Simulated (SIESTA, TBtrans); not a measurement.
## Transport through 1,9-nonanedithiolate between adatoms on two Pt(111) faces, 3 x 3 cell

Aim: how much does the transmission of 1,9-nonanedithiolate between adatoms on two Pt(111) faces, 3 x 3 cell hang on the level of theory, and what does each level cost? The current runs along the third cell vector; the first and last atoms are layers of the leads.

Program: SIESTA 5.4.2 and TBtrans 5.4.2. Level of theory: PBE, numerical atomic orbitals (DZP), PseudoDojo norm-conserving files converted to PSML; other levels are named step by step, in the first sound run; inputs show where later runs differ. Results are calculated unless marked as measured.

Report form: the programs' logs are mostly left out.

### 1. Starting point

The cell holds 103 atoms: 74 Pt, 2 S, 18 H and 9 C. Cell: a = 8.422 Å, b = 8.422 Å, c = 34.310 Å, α = 90.0°, β = 90.0°, γ = 60.0°. Regions: left electrode layer, 27 atoms (27 Pt); scattering region, 49 atoms (20 Pt, 2 S, 18 H and 9 C); right electrode layer, 27 atoms (27 Pt). The structure's axis is c.

### 2. One principal layer of the lead

The half-infinite leads enter through self-energies, which come from the Hamiltonian of one bulk principal layer. This run also gives the lead's Fermi level, to which the junction is matched.

File ELEC.fdf:

```
SystemLabel ELEC
NumberOfAtoms 27
NumberOfSpecies 4
%block ChemicalSpeciesLabel
  1 78 Pt
  2 16 S
  3 1 H
  4 6 C
%endblock ChemicalSpeciesLabel
LatticeConstant 1.0 Ang
%block LatticeVectors
  8.421642 0.000000 0.000000
  4.210821 7.293356 0.000000
  0.000000 0.000000 6.876242
%endblock LatticeVectors
AtomicCoordinatesFormat Ang
%block AtomicCoordinatesAndAtomicSpecies
  0.000000 0.000000 1.146040 1
  1.403607 2.431119 1.146040 1
  2.807214 4.862237 1.146040 1
  2.807214 0.000000 1.146040 1
  4.210821 2.431119 1.146040 1
  5.614428 4.862237 1.146040 1
  5.614428 0.000000 1.146040 1
  7.018035 2.431119 1.146040 1
  8.421642 4.862237 1.146040 1
  1.403607 0.810373 3.438121 1
  2.807214 3.241491 3.438121 1
  4.210821 5.672610 3.438121 1
  4.210821 0.810373 3.438121 1
  5.614428 3.241491 3.438121 1
  7.018035 5.672610 3.438121 1
  7.018035 0.810373 3.438121 1
  8.421642 3.241491 3.438121 1
  9.825249 5.672610 3.438121 1
  2.807214 1.620746 5.730201 1
  4.210821 4.051864 5.730201 1
  5.614428 6.482983 5.730201 1
  5.614428 1.620746 5.730201 1
  7.018035 4.051864 5.730201 1
  8.421642 6.482983 5.730201 1
  8.421642 1.620746 5.730201 1
  9.825249 4.051864 5.730201 1
  11.228856 6.482983 5.730201 1
%endblock AtomicCoordinatesAndAtomicSpecies
XC.Functional GGA
XC.Authors PBE
PAO.BasisSize DZP
PAO.EnergyShift 0.01 Ry
PAO.SplitNorm 0.15
Mesh.Cutoff 300 Ry
ElectronicTemperature 300 K
Spin non-polarized
MaxSCFIterations 200
SCF.MustConverge true
SCF.DM.Tolerance 0.0001
SCF.H.Tolerance 0.001 eV
SCF.Mixer.Method Pulay
SCF.Mixer.Weight 0.05
SCF.Mixer.History 10
WriteMullikenPop 1
%block kgrid.MonkhorstPack
  4 0 0 0.0
  0 4 0 0.0
  0 0 14 0.0
%endblock kgrid.MonkhorstPack
Diag.ParallelOverK true
TS.HS.Save true
TS.DE.Save true
```

Launch:

```console
$ OMP_NUM_THREADS=1 mpirun -n 4 siesta ELEC.fdf > dzp.lead.out
```

It took 3 min on 4 MPI ranks of Arm Neoverse V1, shared host; peak memory 1.1 GiB.

This step gave:

```yaml
free_energy: -95917.2798 eV
fermi_energy: -2.052 eV
orbitals: 513
largest_coupling_past_the_next_principal_layer: 0 eV
```

SIESTA lists orbital radii in bohr. The longest on the lead's atoms, 6.39 bohr, is 3.38 Å, so two such orbitals overlap up to 6.77 Å; the nearest atoms of layers two apart are 9.31 Å apart. The projectors of the pseudopotentials let the Hamiltonian reach a little farther than the overlap.

The open system couples each principal layer to its neighbours alone. The stored Hamiltonian has no element past the next layer.

### 3. The junction at zero bias, case PBE, DZP

This step: PBE, numerical atomic orbitals (DZP), PseudoDojo norm-conserving files converted to PSML; periodic run of the junction (SIESTA 5.4.2).

The junction runs as a periodic cell, and its Hamiltonian is saved for the transmission.

File DEV.fdf:

```
SystemLabel DEV
NumberOfAtoms 103
NumberOfSpecies 4
%block ChemicalSpeciesLabel
  1 78 Pt
  2 16 S
  3 1 H
  4 6 C
%endblock ChemicalSpeciesLabel
LatticeConstant 1.0 Ang
%block LatticeVectors
  8.421642 0.000000 0.000000
  4.210821 7.293356 0.000000
  0.000000 0.000000 34.309944
%endblock LatticeVectors
AtomicCoordinatesFormat Ang
%block AtomicCoordinatesAndAtomicSpecies
  0.000000 0.000000 1.146040 1
  1.403607 2.431119 1.146040 1
  2.807214 4.862237 1.146040 1
  2.807214 0.000000 1.146040 1
  4.210821 2.431119 1.146040 1
  5.614428 4.862237 1.146040 1
  5.614428 0.000000 1.146040 1
  7.018035 2.431119 1.146040 1
  8.421642 4.862237 1.146040 1
  1.403607 0.810373 3.438121 1
  2.807214 3.241491 3.438121 1
  4.210821 5.672610 3.438121 1
  4.210821 0.810373 3.438121 1
  5.614428 3.241491 3.438121 1
  7.018035 5.672610 3.438121 1
  7.018035 0.810373 3.438121 1
  8.421642 3.241491 3.438121 1
  9.825249 5.672610 3.438121 1
  2.807214 1.620746 5.730201 1
  4.210821 4.051864 5.730201 1
  5.614428 6.482983 5.730201 1
  5.614428 1.620746 5.730201 1
  7.018035 4.051864 5.730201 1
  8.421642 6.482983 5.730201 1
  8.421642 1.620746 5.730201 1
  9.825249 4.051864 5.730201 1
  11.228856 6.482983 5.730201 1
  4.210821 2.431119 7.793074 1
  5.325382 4.374430 8.502703 2
  7.396948 5.211881 9.368673 3
[... 67 atom lines left out ...]
  5.614428 1.620746 33.163904 1
  7.018035 4.051864 33.163904 1
  8.421642 6.482983 33.163904 1
  8.421642 1.620746 33.163904 1
  9.825249 4.051864 33.163904 1
  11.228856 6.482983 33.163904 1
%endblock AtomicCoordinatesAndAtomicSpecies
XC.Functional GGA
XC.Authors PBE
PAO.BasisSize DZP
PAO.EnergyShift 0.01 Ry
PAO.SplitNorm 0.15
Mesh.Cutoff 300 Ry
ElectronicTemperature 300 K
Spin non-polarized
MaxSCFIterations 200
SCF.MustConverge true
SCF.DM.Tolerance 0.0001
SCF.H.Tolerance 0.001 eV
SCF.Mixer.Method Pulay
SCF.Mixer.Weight 0.05
SCF.Mixer.History 10
WriteMullikenPop 1
%block kgrid.MonkhorstPack
  4 0 0 0.0
  0 4 0 0.0
  0 0 2 0.0
%endblock kgrid.MonkhorstPack
%block TS.Elecs
  Left
  Right
%endblock TS.Elecs
%block TS.Elec.Left
  HS ELEC.TSHS
  chemical-potential Left
  semi-inf-direction -A3
  electrode-position 1
  bulk false
  Eta 0.0001 eV
  Out-of-core true
  tbt.Out-of-core false
%endblock TS.Elec.Left
%block TS.Elec.Right
  HS ELEC.TSHS
  chemical-potential Right
  semi-inf-direction +A3
  electrode-position end -1
  bulk false
  Eta 0.0001 eV
  Out-of-core true
  tbt.Out-of-core false
%endblock TS.Elec.Right
%block TS.ChemPots
  Left
  Right
%endblock TS.ChemPots
%block TS.ChemPot.Left
  mu V/2
  contour.eq
    begin
      C-Left
      T-Left
    end
%endblock TS.ChemPot.Left
%block TS.Contour.C-Left
  part circle
  from -120.0 eV + V/2 to -10 kT + V/2
  points 40
  method g-legendre
%endblock TS.Contour.C-Left
%block TS.Contour.T-Left
  part tail
  from prev to inf
  points 10
  method g-fermi
%endblock TS.Contour.T-Left
%block TS.ChemPot.Right
  mu -V/2
  contour.eq
    begin
      C-Right
      T-Right
    end
%endblock TS.ChemPot.Right
%block TS.Contour.C-Right
  part circle
  from -120.0 eV - V/2 to -10 kT - V/2
  points 40
  method g-legendre
%endblock TS.Contour.C-Right
%block TS.Contour.T-Right
  part tail
  from prev to inf
  points 10
  method g-fermi
%endblock TS.Contour.T-Right
TS.Elecs.Neglect.Principal true
TS.Contours.Eq.Pole 2.5 eV
%block TS.Contours.nEq
  neq
%endblock TS.Contours.nEq
%block TS.Contour.nEq.neq
  part line
  from -|V|/2 - 5 kT to |V|/2 + 5 kT
  delta 0.02 eV
  method mid-rule
%endblock TS.Contour.nEq.neq
SaveElectrostaticPotential true
DM.UseSaveDM true
SolutionMethod diagon
TS.HS.Save true
```

Launch:

```console
$ OMP_NUM_THREADS=1 mpirun -n 4 siesta DEV.fdf > dzp.scf0.out
```

It took 67 min on 4 MPI ranks; peak memory 2 GiB.

Numbers from this step:

```yaml
free_energy: -265228.9366 eV
fermi_energy: -3.265 eV
orbitals: 1639
```

This run is periodic; the leads' self-energies come in only at the next step. The largest force on an atom between the electrode layers is 1.6 eV/Å, so this geometry lies well off its minimum at this level.

### 4. Transmission at zero bias, case PBE, DZP

This step: PBE, numerical atomic orbitals (DZP), PseudoDojo norm-conserving files converted to PSML; Hamiltonian of the periodic cell between leads' self-energies (TBtrans 5.4.2).

T(E) comes from the Green function of the saved Hamiltonian with both leads attached, energy by energy.

File TBT.fdf:

```
TS.Voltage 0 eV
TBT.HS DEV.TSHS
%block TBT.k
  4 0 0 0.0
  0 4 0 0.0
  0 0 1 0.0
%endblock TBT.k
%block TBT.Contour.line
  from -1.02 eV to 1.02 eV
  delta 0.04 eV
  method mid-rule
%endblock TBT.Contour.line
TBT.T.Bulk true
TBT.DOS.Gf true
TBT.T.Eig 3
TBT.Elecs.Eta 0.0001 eV
%include DEV.fdf
```

Launch:

```console
$ OMP_NUM_THREADS=1 mpirun -n 4 tbtrans TBT.fdf > dzp.tbt0.out
```

Elapsed: 33 min, on 4 MPI ranks; peak memory 0.7 GiB.

Numbers from this step:

| Property | Result |
| --- | --- |
| transmission at the Fermi level | 1.79e-4 |
| open channels of the lead | 16.23 |
| conductance | 1.69e-4 G₀ |

One spin. Table of transmission by energy, zero at the Fermi level:

energy (eV), transmission and a bar:
```
   -1.000    0.00011 ###############
   -0.960    0.00012 #################
   -0.920    0.00013 ###################
   -0.880    0.00012 #################
   -0.840    0.00012 #################
   -0.800    0.00012 ################
   -0.720    0.00011 ##############
   -0.680    0.00011 ###############
   -0.640    0.00013 ##################
   -0.560    0.00014 ####################
   -0.520    0.00016 #######################
   -0.440    0.00015 #####################
   -0.400    0.00013 ###################
   -0.360    0.00016 ######################
   -0.280    0.00020 ############################
   -0.240    0.00021 ##############################
   -0.200    0.00020 #############################
   -0.120    0.00019 ###########################
   -0.080    0.00017 #########################
   -0.040    0.00016 #######################
    0.000    0.00018 ##########################
    0.040    0.00017 #########################
    0.080    0.00014 ###################
    0.120    0.00011 ###############
    0.200    0.00008 ###########
    0.240    0.00007 #########
    0.280    0.00006 #######
    0.360    0.00004 #####
    0.400    0.00004 ####
    0.440    0.00004 ###
    0.520    0.00004 ####
    0.560    0.00004 ####
    0.640    0.00003 ##
    0.680    0.00003 ##
    0.720    0.00002 ##
    0.800    0.00002 #
    0.840    0.00002 #
    0.880    0.00002 
    0.960    0.00001 
    1.000    0.00001
```

At the mean Fermi level; k in fractions of b1, b2. Transmission by k:

| k1 | k2 | weight | t |
| --- | --- | --- | --- |
| -0.25 | -2.38e-17 | 0.125 | 1.39e-4 |
| 0 | 0 | 0.0625 | 6.21e-5 |
| 0.5 | 4.75e-17 | 0.0625 | 1.12e-4 |
| -0.25 | 0.25 | 0.125 | 2.40e-4 |
| 0 | 0.25 | 0.125 | 1.37e-4 |
| 0.25 | 0.25 | 0.125 | 1.63e-4 |
| 0.5 | 0.25 | 0.125 | 2.73e-4 |
| -0.25 | 0.5 | 0.125 | 2.43e-4 |
| 0 | 0.5 | 0.0625 | 1.51e-4 |
| 0.5 | 0.5 | 0.0625 | 1.57e-4 |

One spin. The open channels of the lead by energy, zero at the Fermi level:

| energy (eV) | open channels of the lead |
| --- | --- |
| -1.000 | 16.8 |
| -0.920 | 15.7 |
| -0.880 | 16.5 |
| -0.800 | 14.6 |
| -0.720 | 13.9 |
| -0.640 | 13.9 |
| -0.600 | 14.6 |
| -0.520 | 13.9 |
| -0.440 | 16.8 |
| -0.360 | 16.5 |
| -0.320 | 17.2 |
| -0.240 | 17.6 |
| -0.160 | 18.5 |
| -0.120 | 18.5 |
| -0.040 | 16.6 |
| 0.000 | 16.2 |
| 0.040 | 13.2 |
| 0.120 | 11.8 |
| 0.160 | 11.1 |
| 0.240 | 9.18 |
| 0.320 | 7.68 |
| 0.360 | 7.68 |
| 0.440 | 8.98 |
| 0.520 | 7.68 |
| 0.600 | 6.93 |
| 0.640 | 6.19 |
| 0.720 | 6.19 |
| 0.800 | 5.81 |
| 0.880 | 5.81 |
| 0.920 | 5.81 |
| 1.000 | 5.81 |

Table of eigenchannel transmission by energy, zero at the Fermi level:

| energy (eV) | channel 1 | channel 2 |
| --- | --- | --- |
| -1.000 | 8.2e-5 | 2.7e-5 |
| -0.920 | 1.0e-4 | 3.0e-5 |
| -0.880 | 9.0e-5 | 3.3e-5 |
| -0.800 | 8.8e-5 | 3.1e-5 |
| -0.720 | 7.6e-5 | 2.9e-5 |
| -0.640 | 9.3e-5 | 3.3e-5 |
| -0.600 | 1.0e-4 | 3.0e-5 |
| -0.520 | 1.3e-4 | 2.7e-5 |
| -0.440 | 1.2e-4 | 2.2e-5 |
| -0.360 | 1.3e-4 | 2.2e-5 |
| -0.320 | 1.6e-4 | 2.0e-5 |
| -0.240 | 1.9e-4 | 1.4e-5 |
| -0.160 | 1.9e-4 | 1.0e-5 |
| -0.120 | 1.8e-4 | 9.6e-6 |
| -0.040 | 1.5e-4 | 7.1e-6 |
| 0.000 | 1.7e-4 | 6.7e-6 |
| 0.040 | 1.7e-4 | 6.1e-6 |
| 0.120 | 1.1e-4 | 5.1e-6 |
| 0.160 | 9.0e-5 | 4.4e-6 |
| 0.240 | 6.8e-5 | 3.1e-6 |
| 0.320 | 4.8e-5 | 1.7e-6 |
| 0.360 | 4.2e-5 | 1.2e-6 |
| 0.440 | 3.5e-5 | 6.7e-7 |
| 0.520 | 3.6e-5 | 4.4e-7 |
| 0.600 | 3.3e-5 | 3.5e-7 |
| 0.640 | 2.9e-5 | 3.1e-7 |
| 0.720 | 2.4e-5 | 2.7e-7 |
| 0.800 | 1.9e-5 | 2.2e-7 |
| 0.880 | 1.7e-5 | 1.9e-7 |
| 0.920 | 1.5e-5 | 1.8e-7 |
| 1.000 | 1.4e-5 | 1.6e-7 |

The conductance is 1.7e-4 G0. The largest eigenchannels at the Fermi level pass 1.7e-4 and 6.7e-6 (means over the transverse mesh). By hand: With G0 = 2e²/h = 77.48 µS, G = 1.7e-4 × 77.48 µS = 0.0131 µS, a resistance of 76.5 MΩ a cell.

### 5. Self-consistent junction, 0 V, case basis SZP

This step: PBE, numerical atomic orbitals (SZP), PseudoDojo norm-conserving files converted to PSML; periodic run of the junction (SIESTA 5.4.2).

Changed here: basis SZP. A smaller basis is cheaper as a rule and a larger one more complete; the conductance shows what that is worth. The electrode was run again at this level first.

Edit DEV.fdf of step 3 so:

```diff
@@ -57,3 +57,3 @@
 XC.Authors PBE
-PAO.BasisSize DZP
+PAO.BasisSize SZP
 PAO.EnergyShift 0.01 Ry
```

Launch:

```console
$ OMP_NUM_THREADS=1 mpirun -n 4 siesta DEV.fdf > szp.scf0.out
```

Run time: 28 min. Hardware: 4 MPI ranks; peak memory 1.6 GiB.

This step gave:

```yaml
free_energy: -265200.7095 eV
fermi_energy: -3.375 eV
orbitals: 1133
```

The largest force on an atom between the electrode layers is 2.6 eV/Å, so this geometry lies well off its minimum at this level.

### 6. T(E) at 0 V, case basis SZP

This step: PBE, numerical atomic orbitals (SZP), PseudoDojo norm-conserving files converted to PSML; Hamiltonian of the periodic cell between leads' self-energies (TBtrans 5.4.2).

TBT.fdf is that of step 4.

Launch:

```console
$ OMP_NUM_THREADS=1 mpirun -n 4 tbtrans TBT.fdf > szp.tbt0.out
```

It took 9.6 min on 4 MPI ranks; peak memory 0.43 GiB.

This step gave:

```yaml
transmission_at_the_fermi_level: 1.01e-4
conductance: 9.71e-5 G₀
```

One spin. Transmission against energy, zero at the Fermi level:

| energy (eV) | transmission |
| --- | --- |
| -1.000 | 5.2e-5 |
| -0.960 | 5.7e-5 |
| -0.920 | 7.6e-5 |
| -0.880 | 5.7e-5 |
| -0.840 | 5.8e-5 |
| -0.800 | 6.2e-5 |
| -0.720 | 5.2e-5 |
| -0.680 | 5.5e-5 |
| -0.640 | 6.2e-5 |
| -0.560 | 7.3e-5 |
| -0.520 | 7.9e-5 |
| -0.440 | 7.3e-5 |
| -0.400 | 7.3e-5 |
| -0.360 | 8.3e-5 |
| -0.280 | 1.0e-4 |
| -0.240 | 1.1e-4 |
| -0.200 | 1.1e-4 |
| -0.120 | 1.1e-4 |
| -0.080 | 1.0e-4 |
| -0.040 | 9.7e-5 |
| 0.000 | 1.0e-4 |
| 0.040 | 9.8e-5 |
| 0.080 | 7.8e-5 |
| 0.120 | 6.4e-5 |
| 0.200 | 4.9e-5 |
| 0.240 | 4.1e-5 |
| 0.280 | 3.4e-5 |
| 0.360 | 2.5e-5 |
| 0.400 | 2.2e-5 |
| 0.440 | 1.9e-5 |
| 0.520 | 1.9e-5 |
| 0.560 | 2.2e-5 |
| 0.640 | 2.1e-5 |
| 0.680 | 1.9e-5 |
| 0.720 | 1.7e-5 |
| 0.800 | 1.4e-5 |
| 0.840 | 1.3e-5 |
| 0.880 | 1.2e-5 |
| 0.960 | 1.0e-5 |
| 1.000 | 1.0e-5 |

The conductance is 9.7e-5 G0, 0.58 times that of the case PBE, DZP. The largest eigenchannels at the Fermi level pass 9.8e-5 and 3.4e-6 (means over the transverse mesh).

### 7. The ladder of levels

This step: transmission of one junction over levels of basis, functional and code, with cost (SIESTA post-processed).

The levels are set side by side. They share one geometry, unless a row names other leads, so they differ by the settings that each row names.

Times from shared hosts. Ladder, by row:

| level | program | T at E_F, sum over listed spins | conductance (G0) | r.m.s. of T(E) from the first row | core-minutes, all zero-bias steps |
| --- | --- | --- | --- | --- | --- |
| PBE, DZP | TBtrans | 1.79e-4 | 1.69e-4 | 0 | 414.8 |
| basis SZP | TBtrans | 1.01e-4 | 9.71e-5 | 5.42e-5 | 158.6 |

1e-10 stands for smaller values and for energies where a level's lead has no channel. The transmission by energy, zero at the Fermi level:

| energy (eV) | PBE, DZP | basis SZP |
| --- | --- | --- |
| -1.000 | 1.1e-4 | 5.2e-5 |
| -0.920 | 1.3e-4 | 7.6e-5 |
| -0.880 | 1.2e-4 | 5.7e-5 |
| -0.800 | 1.2e-4 | 6.2e-5 |
| -0.720 | 1.1e-4 | 5.2e-5 |
| -0.640 | 1.3e-4 | 6.2e-5 |
| -0.600 | 1.3e-4 | 6.8e-5 |
| -0.520 | 1.6e-4 | 7.9e-5 |
| -0.440 | 1.5e-4 | 7.3e-5 |
| -0.360 | 1.6e-4 | 8.3e-5 |
| -0.320 | 1.8e-4 | 9.6e-5 |
| -0.240 | 2.1e-4 | 1.1e-4 |
| -0.160 | 2.0e-4 | 1.1e-4 |
| -0.120 | 1.9e-4 | 1.1e-4 |
| -0.040 | 1.6e-4 | 9.7e-5 |
| 0.000 | 1.8e-4 | 1.0e-4 |
| 0.040 | 1.7e-4 | 9.8e-5 |
| 0.120 | 1.1e-4 | 6.4e-5 |
| 0.160 | 9.4e-5 | 5.5e-5 |
| 0.240 | 7.1e-5 | 4.1e-5 |
| 0.320 | 5.0e-5 | 2.9e-5 |
| 0.360 | 4.4e-5 | 2.5e-5 |
| 0.440 | 3.6e-5 | 1.9e-5 |
| 0.520 | 3.6e-5 | 1.9e-5 |
| 0.600 | 3.3e-5 | 2.2e-5 |
| 0.640 | 2.9e-5 | 2.1e-5 |
| 0.720 | 2.4e-5 | 1.7e-5 |
| 0.800 | 2.0e-5 | 1.4e-5 |
| 0.880 | 1.7e-5 | 1.2e-5 |
| 0.920 | 1.6e-5 | 1.1e-5 |
| 1.000 | 1.4e-5 | 1.0e-5 |

### 8. Results

```json
{
 "conductance, PBE, DZP": "1.7e-4 G₀",
 "conductance, basis SZP": "9.7e-5 G₀"
}
```

What this shows: The conductance is 1.7e-4 G0 by PBE, DZP and spans 9.7e-5 (basis SZP) to 1.7e-4 G0 (PBE, DZP) over the 2 levels of the ladder counted here; side tests aren't counted. So the choice matters moderately. Among rungs that give a conductance the cost spans 159 to 415 core-minutes on shared hosts, where costs within about 30 % count as alike and the number of cycles enters too; no other level comes within 10 % of the conductance by PBE, DZP. The geometry stands as built, unrelaxed; at zero bias the first case bears forces up to 1.6 eV/Å on atoms away from the electrode layers. Semilocal functionals misplace molecular levels, as a rule towards the Fermi level. The lower face lies in the electrode layer itself, so the junction's own Hamiltonian is kept there and the leads enter by their self-energies alone. The chain is not all-trans: it holds at least one gauche torsion along the backbone. In the case PBE, DZP T(E) doesn't run one way near the Fermi level; it lies from 1.4e-4 to 1.8e-4 within 0.08 eV. The transverse mesh and the energy step were not refined, so the conductance is not shown to be converged. Spin-orbit coupling is left out. Of the session's 7 records, 1 is not shown: repeated electrode runs and relaxations, cycles of the same form as earlier ones, some side tests of settings, or summaries that rest on unsound runs.

[Logs are printed without paths, hosts, clocks, repeated set-up lines and the standing remarks that a program may print on its own settings, such as how far it seeks lower states.]

[Hosts, paths, dates, database ids (printed as entryN), source tags and the programs' standing remarks are cut or masked in the printed files.]
